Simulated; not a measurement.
## InSe/InSe (GaSe type bilayer): the gap up the ladder of methods

Aim: the gap of InSe/InSe (GaSe type bilayer) at several levels of theory on one structure, with the time that each takes.

Program: an electronic-structure code. Level of theory: density functionals, hybrids and G0W0, plane waves, PAW. Results are calculated unless marked as measured.

Most raw output is cut from this account.

### 1. Set-up

The cell holds 8 atoms: 4 In and 4 Se. Its edges and angles: a = 3.957 Å, b = 3.957 Å, c = 50.100 Å, α = 90.0°, β = 90.0°, γ = 120.0°. It derives from In1Se1. Regions: layer 1 (InSe), 4 atoms (2 In and 2 Se); layer 2 (InSe), 4 atoms (2 In and 2 Se). Vacuum lies along c.

The structure was relaxed with PBEsol-D3(BJ). At the settings of the band run the largest force is still 0.06 eV/Å. The runs that relaxed it are not among those shown. The Coulomb interaction is cut off across the vacuum.

The logs state that the PAW files were generated under PBE.

### 2. PBEsol on the 6×6×1 mesh

Levels along a band path and on the mesh show where this functional puts the band edges.

This step: DFT, PBEsol, plane waves, PAW; PAW set soft_1.

Contents of input.yaml:

```yaml
crystal:
  lattice:
    - [3.9571660273, 0.0, 0.0]
    - [-1.9785830136, 3.4270063066, 0.0]
    - [0.0, 0.0, 50.1]
  atoms:
    - { symbol: In, position: [0.3333333333, 0.6666666667, 0.4467282312] }
    - { symbol: In, position: [0.3333333333, 0.6666666667, 0.3917902105] }
    - { symbol: Se, position: [0.6666666667, 0.3333333333, 0.4725205434] }
    - { symbol: Se, position: [0.6666666667, 0.3333333333, 0.3659201593] }
    - { symbol: In, position: [0.0, 0.0, 0.6082083365] }
    - { symbol: In, position: [0.0, 0.0, 0.5532742496] }
    - { symbol: Se, position: [0.3333333333, 0.6666666667, 0.6340798407] }
    - { symbol: Se, position: [0.3333333333, 0.6666666667, 0.5275149066] }
  periodic: [true, true, false]
kpoints:
  mp_grid: { grid: [6, 6, 1] }
  band_path:
    path:
      - [0, 0, 0]
      - [0.5, 0, 0]
      - [0.3333333333333, 0.3333333333333, 0]
      - [0, 0, 0]
    npoints: 10
hamiltonian:
  xc: pbesol
  pseudopotentials: { kind: paw, paw: { folder: soft_1 }, xc_functional: pbe }
scf:
  occupations: { method: fermi_dirac, width: 0.02 }
  n_extra_bands: 6
output:
  eigenvalues: true
  forces: true
  stress: true
  write_density: true
  write_potential: true
  elf: true
  volumetric_format: npy
```

The run is started by

```sh
dft run input.yaml --threads 2 --pin off --max-ram 92160MiB --backend cuda --events-out ev --progress --plain --runs-dir out --devices 1 --max-vram 13GiB
```

Wall time 16 s (1 × NVIDIA H100 80GB HBM3 (shared by 6 runs) with 2 threads of AMD EPYC 7R13 (Zen 3), shared host); peak memory 1.3 GiB.

Numbers from this step:

| Quantity | Value |
| --- | --- |
| filled bands | 58 |
| gap | 1.125 eV |
| valence top at | k = (0.067, 0.067, 0.000) |
| conduction bottom at | Γ |
| least direct gap | 1.231 eV |
| cell height | 50.10 Å |
| thickness between outer atoms | 13.43 Å |
| ionisation potential (top face) | 5.599 eV |
| electron affinity (top face) | 4.475 eV |

Over mesh and path the gap is 1.125 eV, from k = (0.067, 0.067, 0.000) to k = Γ. The least direct gap found is 1.231 eV, at k = Γ. On the 6×6×1 mesh alone the same run gives 1.175 eV, so that mesh misses an edge of PBEsol: 1.175 − 1.125 = +0.050 eV.

### 3. PBEsol+SOC on the 6×6×1 mesh

This run has two-component orbitals with spin-orbit coupling.

This step: DFT, PBEsol with spin-orbit coupling, plane waves, PAW; PAW set soft_1.

input.yaml, the sections that differ from step 2:

```yaml
kpoints:
  mp_grid: { grid: [6, 6, 1] }
  band_path:
    path:
      - [0.0, 0.0, 0.0]
      - [0.5, 0.0, 0.0]
      - [0.3333333333, 0.3333333333, 0.0]
      - [0.0666666667, 0.0666666667, 0.0]
    npoints: 1
hamiltonian:
  xc: pbesol
  pseudopotentials: { kind: paw_fr, paw: { folder: soft_1 }, xc_functional: pbe }
scf:
  occupations: { method: fermi_dirac, width: 0.02 }
  n_extra_bands: 12
magnetization:
  noncollinear: true
  spin_orbit: true
# crystal, output: as in step 2
```

It took 15 s on 1 × NVIDIA H100 80GB HBM3 (shared by 6 runs) with 2 threads; peak memory 1.8 GiB; 14 s of CPU time.

Numbers from this step:

| Property | Result |
| --- | --- |
| gap | 1.105 eV |
| valence top at | k = (0.067, 0.067, 0.000) |
| conduction bottom at | Γ |
| least direct gap | 1.192 eV |
| cell height | 50.10 Å |
| thickness between outer atoms | 13.43 Å |
| ionisation potential (top face) | 5.570 eV |
| electron affinity (top face) | 4.465 eV |

Over mesh and listed points the gap is 1.105 eV, from k = (0.067, 0.067, 0.000) to k = Γ. The least direct gap found is 1.192 eV, at k = Γ. On the 6×6×1 mesh alone the same run gives 1.160 eV, so that mesh misses an edge of PBEsol+SOC: 1.160 − 1.105 = +0.055 eV. PBEsol+SOC against PBEsol: 1.105 − 1.125 = −0.020 eV, with the same mesh, set of files (read in its fully relativistic form for the spin-orbit run) and cutoff, and both edges at the same k points. The spin-orbit run sees mesh and listed points alone, so its gap is an upper bound: the coupling can move an edge off these points, the more so as this crystal has no centre of inversion, and the change over the zone, its sign included where it is small, is not known. The program's warnings for this run: xc potential rough in thin density.

### 4. HSE06 on the 6×6×1 mesh

HSE06 mixes in a quarter of exact exchange at short range.

This step: DFT, HSE06, plane waves, PAW; PAW set soft_1.

Edit input.yaml of step 3 so:

```diff
@@ -25,17 +25,8 @@
 hamiltonian:
-  xc: pbesol
-  pseudopotentials: { kind: paw_fr, paw: { folder: soft_1 }, xc_functional: pbe }
+  xc: hse06
+  pseudopotentials: { kind: paw, paw: { folder: soft_1 } }
 scf:
-  occupations: { method: fermi_dirac, width: 0.02 }
-  n_extra_bands: 12
-magnetization:
-  noncollinear: true
-  spin_orbit: true
+  occupations: { method: fixed }
+  n_extra_bands: 6
 output:
   eigenvalues: true
-  forces: true
-  stress: true
-  write_density: true
-  write_potential: true
-  elf: true
-  volumetric_format: npy
```

Elapsed: 100 s, on 1 × NVIDIA H100 80GB HBM3 (shared by 6 runs) with 2 threads; peak memory 2.5 GiB.

Numbers from this step:

```
gap                             : 1.960 eV
valence top at                  : k = (0.067, 0.067, 0.000)
conduction bottom at            : Γ
least direct gap                : 2.028 eV
ionisation potential (top face) : 6.079 eV
electron affinity (top face)    : 4.119 eV
exact-exchange fraction         : 0.25
```

Over mesh and listed points the gap is 1.960 eV, from k = (0.067, 0.067, 0.000) to k = Γ. The least direct gap found is 2.028 eV, at k = Γ. On the 6×6×1 mesh alone the same run gives 2.023 eV, so that mesh misses an edge of HSE06: 2.023 − 1.960 = +0.063 eV. HSE06 against PBEsol: 1.960 − 1.125 = +0.835 eV, with the same mesh, files and cutoff, and both edges at the same k points.

### 5. G0W0@PBEsol, 6×6×1 mesh, 1103 empty bands, screening to 80 eV, PAW set soft_1 files

G0W0 replaces the xc potential by a self-energy built once from the orbitals of the start. Levels are corrected in the window of bands that the input names, at points of the mesh.

This step: G0W0 on PBEsol, plane waves, PAW; PAW set soft_1.

Edit input.yaml of step 4 so:

```diff
@@ -17,16 +17,13 @@
   mp_grid: { grid: [6, 6, 1] }
-  band_path:
-    path:
-      - [0.0, 0.0, 0.0]
-      - [0.5, 0.0, 0.0]
-      - [0.3333333333, 0.3333333333, 0.0]
-      - [0.0666666667, 0.0666666667, 0.0]
-    npoints: 1
 hamiltonian:
-  xc: hse06
-  pseudopotentials: { kind: paw, paw: { folder: soft_1 } }
+  xc: pbesol
+  pseudopotentials: { kind: paw, paw: { folder: soft_1 }, xc_functional: pbe }
 scf:
   occupations: { method: fixed }
-  n_extra_bands: 6
-output:
-  eigenvalues: true
+  convergence: { dr2_threshold: 1.0e-10 }
+gw:
+  n_empty_bands: 1103
+  ecut_chi: 80.0
+  qp_bands: [v2, c2]
+  qp_kpoints: band_edges
+  screening: { model: contour_deformation }
```

Elapsed: 2 min, on 1 × NVIDIA H100 80GB HBM3 (shared by 6 runs) with 2 threads; peak memory 4.8 GiB.

Numbers from this step:

```yaml
bands_summed: 1161
plane_waves_in_the_screening_matrix: 1051
g0w0_gap_over_the_corrected_points: 2.086 eV
k_of_the_valence_top: 0, 0, 0
k_of_the_conduction_bottom: 0, 0, 0
starting_gap_on_the_mesh: 1.175 eV
z_at_the_valence_top: 0.7532
z_at_the_conduction_bottom: 0.7771
least_direct_g0w0_gap_over_the_corrected_points: 2.086 eV
```

Over 6 of 7 irreducible mesh points the G0W0 gap is 2.086 eV, direct, at k = Γ. The PBEsol gap of this run on the mesh is 1.175 eV. Other states bound it: the two that bound the G0W0 gap lie 1.231 eV apart in PBEsol, so state for state the correction is 2.086 − 1.231 = +0.855 eV, while gap against gap it is 2.086 − 1.175 = +0.911 eV.

### 6. All levels together

Each gap is the least one over the points named; times are wall times on shared hosts, not benchmarks. A G0W0 time includes the run's own self-consistent start. Runs with listed points see these and the mesh alone, so an edge that moves elsewhere is missed. Rows marked * are further runs, not shown as steps, whose inputs differ from the G0W0 step on the same start in the columns given; solver thresholds can differ too.

| level | mesh | files, cutoff | bands summed, screening | points | gap (eV) | valence top | conduction bottom | least direct gap (eV) | time |
| --- | --- | --- | --- | --- | --- | --- | --- | --- | --- |
| PBEsol | 6×6×1 | soft_1 PAW, 420 eV | - | mesh and path | 1.125 | (0.067, 0.067, 0.000) | Γ | 1.231 | 16 s |
| PBEsol+SOC | 6×6×1 | soft_1 PAW, 420 eV | - | mesh and listed points | 1.105 | (0.067, 0.067, 0.000) | Γ | 1.192 | 15 s |
| HSE06 | 6×6×1 | soft_1 PAW, 420 eV | - | mesh and listed points | 1.960 | (0.067, 0.067, 0.000) | Γ | 2.028 | 100 s |
| G0W0@PBEsol* | 6×6×1 | soft_1 PAW, 420 eV | 508, 44 eV | 6 of 7 irreducible mesh points | 2.051 | (0.000, 0.167, 0.000) | Γ | 2.069 | 42 s |
| G0W0@PBEsol | 6×6×1 | soft_1 PAW, 420 eV | 1161, 80 eV | 6 of 7 irreducible mesh points | 2.086 | Γ | Γ | 2.086 | 2 min |

### 7. Results

* PBEsol, over mesh and path: 1.125 eV
* PBEsol+SOC, over mesh and listed points: 1.105 eV
* HSE06, over mesh and listed points: 1.960 eV
* G0W0@PBEsol (1161 bands, 6×6×1), over 6 of 7 irreducible mesh points: 2.086 eV
* known limits: finite bands, screening cutoff and k mesh; no spin-orbit coupling in G0W0; d shells not analysed

The rows run from 1.105 eV (PBEsol+SOC) to 2.086 eV (G0W0@PBEsol (1161 bands, 6×6×1)). They differ in bands and screening cutoff of G0W0 and the points over which the gap was sought as well as in level, so only pairs that share these are like for like. PBEsol+SOC against PBEsol: 1.105 − 1.125 = −0.020 eV, with the same mesh, set of files (read in its fully relativistic form for the spin-orbit run) and cutoff, and both edges at the same k points. The spin-orbit run sees mesh and listed points alone, so its gap is an upper bound: the coupling can move an edge off these points, the more so as this crystal has no centre of inversion, and the change over the zone, its sign included where it is small, is not known. HSE06 against PBEsol: 1.960 − 1.125 = +0.835 eV, with the same mesh, files and cutoff, and both edges at the same k points. G0W0@PBEsol (1161 bands, 6×6×1) moves the gap of its own start on the mesh by 2.086 − 1.175 = +0.911 eV, with other states at the edges (they lie 1.231 eV apart at the start). Over mesh and path, PBEsol puts the valence top at k = (0.067, 0.067, 0.000), where no G0W0 correction was computed. The G0W0 gap over the whole zone is therefore not known from this run; at its settings it can only be equal to or under the 2.086 eV found, and no correction is carried over from another point. For the start itself the gap is 1.125 eV over mesh and path and 1.175 eV on the mesh of the G0W0 run. What spin-orbit coupling does to the G0W0 levels was not computed, so no sum with the G0W0 gap is formed. For G0W0@PBEsol: from 508 bands and 44 eV to 1161 bands and 80 eV the gap moves by 2.086 − 2.051 = +0.035 eV; bands and screening cutoff rise together, so their parts are not told apart. The states that bound the gap change along the series, so no limit is drawn and it is not known. The G0W0 runs are scalar-relativistic. One-shot GW is known to converge slowly in bands for compounds with shallow d shells. The cell holds In; the filling of the d shell and its place against the gap were not analysed here. No pair of G0W0 runs that differ in the mesh alone is shown (6×6×1 is a supercell whose nearest images lie 24 Å apart), so the error from the mesh is not known here. G0W0 is shown with one set of atomic data (soft_1 PAW), so the error from the files is not known here.

[Paths, hosts, dates, memory and timing lines, banners, echoed tables and standing remarks are left out of the program output.]

[Logs are printed without paths, hosts, clocks, repeated set-up lines and the standing remarks that a program may print on its own settings, such as how far it seeks lower states.]

[Runs of the session that timed out or met a known fault of the program may be left out.]

[Cells called generated may have been cut or substituted from an entry of the Crystallography Open Database or the Materials Project.]

[Hosts, paths, dates, database ids (printed as entryN), source tags and the programs' standing remarks are cut or masked in the printed files.]
